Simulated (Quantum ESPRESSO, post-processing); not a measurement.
# 1T-PdS2, 1 layer: a series in the share of short-range exact exchange, part 3 of 3

Aim: how the results for 1T-PdS2, 1 layer change with the share of short-range exact exchange.

Quantum ESPRESSO 7.5; plane-wave DFT, PBE, SG15 norm-conserving pseudopotentials.

So far. Step 2 (Relaxing cell and ions of the reference):  The last row is no step: it is a fresh SCF in the final cell with a new plane-wave basis, -0 meV from the row before.

## 7. Ground state, 0.4

Level of this step: plane-wave DFT, screened hybrid with 0.4 exact exchange, SG15 norm-conserving pseudopotentials (Quantum ESPRESSO 7.5). input_dft overrides the functional of the files.

Input file m6.scf.in:

```
&control
  prefix = 'm6.scf'
  outdir = './out'
  pseudo_dir = './pseudo'
  calculation = 'scf'
  tprnfor = .true.
/
&system
  ibrav = 0
  nat = 3
  ntyp = 2
  ecutwfc = 60
  ecutrho = 240
  occupations = 'fixed'
  nbnd = 18
  input_dft = 'hse'
  exx_fraction = 0.4
  nqx1 = 3
  nqx2 = 3
  nqx3 = 1
  ecutfock = 60
/
&electrons
  conv_thr = 1e-08
  mixing_beta = 0.6
  electron_maxstep = 120
/
ATOMIC_SPECIES
  S   32.0600  S_ONCV_PBE-1.2.upf
  Pd  106.4200  Pd_ONCV_PBE-1.2.upf
CELL_PARAMETERS angstrom
  3.55566184600000 0.00000000000000 0.00000000000000
  -1.77783092300000 3.07929348600000 0.00000000000000
  0.00000000000000 0.00000000000000 17.17826322300000
ATOMIC_POSITIONS crystal
  S   0.666666666700 0.333333333300 0.427535178500
  Pd  0.000000000000 0.000000000000 0.500000000000
  S   0.333333333300 0.666666666700 0.572464821500
K_POINTS automatic
  9 9 1 0 0 0
```

The run is started by

```sh
OMP_NUM_THREADS=1 mpirun -n 4 pw.x -nk 4 -in m6.scf.in > m6.scf.out
```

The program printed:

```text
[banner, memory and clock lines left out]
Program PWSCF v.7.5 starts
[...]
Message from routine setup:
[...]
number of electrons       =        30.00
     number of Kohn-Sham states=           18
     kinetic-energy cutoff     =      60.0000  Ry
     charge density cutoff     =     240.0000  Ry
[...]
number of k points=    12
[...]
Dense  grid:    79709 G-vectors     FFT dimensions: (  36,  36, 162)
[...]
negative rho (up, down):  1.161E-04 0.000E+00
     Starting wfcs are random
[...]
negative rho (up, down):  9.392E-06 0.000E+00
[...]
estimated scf accuracy    <       0.05828751 Ry
[...]
negative rho (up, down):  5.947E-06 0.000E+00
[...]
estimated scf accuracy    <       0.14019160 Ry
[...]
negative rho (up, down):  2.755E-07 0.000E+00
[...]
estimated scf accuracy    <       0.00626943 Ry
[...]
estimated scf accuracy    <       0.00034904 Ry
[...]
estimated scf accuracy    <       0.00002225 Ry
[...]
estimated scf accuracy    <       0.00000659 Ry
[...]
estimated scf accuracy    <       0.00000052 Ry
[...]
estimated scf accuracy    <       0.00000013 Ry
[...]
highest occupied, lowest unoccupied level (ev):    -1.8283   -0.5959
!    total energy              =    -294.32911973 Ry
     estimated scf accuracy    <          7.3E-09 Ry
     convergence has been achieved in   9 iterations
[...]
estimated scf accuracy    <       0.00140431 Ry
[...]
estimated scf accuracy    <       0.00055953 Ry
[...]
estimated scf accuracy    <       0.00039643 Ry
[...]
estimated scf accuracy    <       0.00000188 Ry
[...]
estimated scf accuracy    <       0.00000025 Ry
[...]
estimated scf accuracy    <       0.00000002 Ry
[...]
highest occupied, lowest unoccupied level (ev):    -2.6980   -0.4584
!    total energy              =    -294.20328414 Ry
     estimated scf accuracy    <          2.4E-09 Ry
     convergence has been achieved in   7 iterations
[...]
estimated scf accuracy    <       0.00033118 Ry
[...]
estimated scf accuracy    <       0.00069876 Ry
[...]
estimated scf accuracy    <       0.00000585 Ry
[...]
estimated scf accuracy    <       0.00000022 Ry
[...]
highest occupied, lowest unoccupied level (ev):    -2.7184   -0.3890
!    total energy              =    -294.20648051 Ry
     estimated scf accuracy    <          2.0E-09 Ry
     convergence has been achieved in   5 iterations
[...]
estimated scf accuracy    <       0.00005095 Ry
[...]
estimated scf accuracy    <       0.00011180 Ry
[...]
estimated scf accuracy    <       0.00000063 Ry
[...]
estimated scf accuracy    <       0.00000003 Ry
[...]
highest occupied, lowest unoccupied level (ev):    -2.7249   -0.3714
!    total energy              =    -294.20676034 Ry
     estimated scf accuracy    <          6.9E-10 Ry
     convergence has been achieved in   5 iterations
[...]
estimated scf accuracy    <       0.00000612 Ry
[...]
estimated scf accuracy    <       0.00001323 Ry
[...]
estimated scf accuracy    <       0.00000008 Ry
[...]
highest occupied, lowest unoccupied level (ev):    -2.7268   -0.3664
!    total energy              =    -294.20678953 Ry
     estimated scf accuracy    <          4.1E-09 Ry
     convergence has been achieved in   4 iterations
[...]
estimated scf accuracy    <       0.00000053 Ry
[...]
estimated scf accuracy    <       0.00000104 Ry
[...]
estimated scf accuracy    <       0.00000001 Ry
[...]
highest occupied, lowest unoccupied level (ev):    -2.7271   -0.3648
!    total energy              =    -294.20679274 Ry
     estimated scf accuracy    <          3.8E-10 Ry
     convergence has been achieved in   4 iterations
[...]
estimated scf accuracy    <       0.00000006 Ry
[...]
estimated scf accuracy    <       0.00000011 Ry
[...]
highest occupied, lowest unoccupied level (ev):    -2.7271   -0.3642
!    total energy              =    -294.20679309 Ry
     estimated scf accuracy    <          1.2E-09 Ry
     convergence has been achieved in   3 iterations
[...]
highest occupied, lowest unoccupied level (ev):    -2.7272   -0.3642
!    total energy              =    -294.20679314 Ry
     estimated scf accuracy    <          1.9E-09 Ry
     convergence has been achieved in   1 iterations
[...]
!!   total energy              =    -294.20679314 Ry
[...]
Total force =     0.035399     Total SCF correction =     0.000053
[...]
```

Wall time 2.1 min (4 MPI ranks of Arm Neoverse V1, shared host); peak memory 2.7 GiB; 8.2 min of CPU time.

Numbers from this step:

- free energy: -4002.8873 eV
- valence top, on the run's zero: -2.727 eV
- conduction bottom, on the run's zero: -0.3642 eV
- gap by band count: 2.363 eV

## 8. The series side by side

The series in one table:

| the share of short-range exact exchange (0.25 is HSE06, 0 is PBE) | gap on the mesh (eV) | vacuum level over the valence top (eV) |
| --- | --- | --- |
| 0 | 1.232 | 6.353 |
| 0.1 | 1.492 | 6.575 |
| 0.15 | 1.628 | 6.688 |
| 0.2 | 1.768 | 6.802 |
| 0.25 | 1.911 | 6.916 |
| 0.3 | 2.058 | 7.032 |
| 0.4 | 2.363 | 7.265 |

## 9. A check by hand

A line through all members has gap = 1.213 + 2.828 α eV and misses single members by up to 0.019 eV; a gap of 1.73 eV, 0.5 above the first member's, would need α = (1.73 − 1.213)/2.828 = 0.18.

## 10. Summary of results

| Property | Result |
| --- | --- |
| gap at a share of 0.25 (HSE06) | 1.91 eV |
| gap on the mesh, at 0 and at 0.4 | 1.23, 2.36 eV |
| vacuum level over the valence top, at 0 and at 0.4 | 6.35, 7.26 eV |

**Reading.** The series holds 7 members; gap at a share of 0.25 (HSE06): 1.91 eV. From 0 to 0.4 the gap on the mesh rises from 1.23 to 2.36 eV. From 0 to 0.4 the vacuum level over the valence top rises from 6.35 to 7.26 eV. The valence top sinks by 2.28 eV and the gap opens by 2.83 eV per unit share, so the valence top carries 81 % of the opening. Gaps are those of the mesh; no spin-orbit coupling; the q mesh was not tested; the geometry stays that of PBE.

[Logs are printed without paths, hosts, clocks, repeated set-up lines and the standing remarks that a program may print on its own settings, such as how far it seeks lower states.]

[Hosts, paths, dates, database ids (printed as entryN), source tags and the programs' standing remarks are cut or masked in the printed files.]

[Maps of the electrostatic potential energy from the unnamed code leave out the sawtooth potential of an applied field or a dipole correction, so their vacuum need not be flat; planar profiles and work functions include it.]
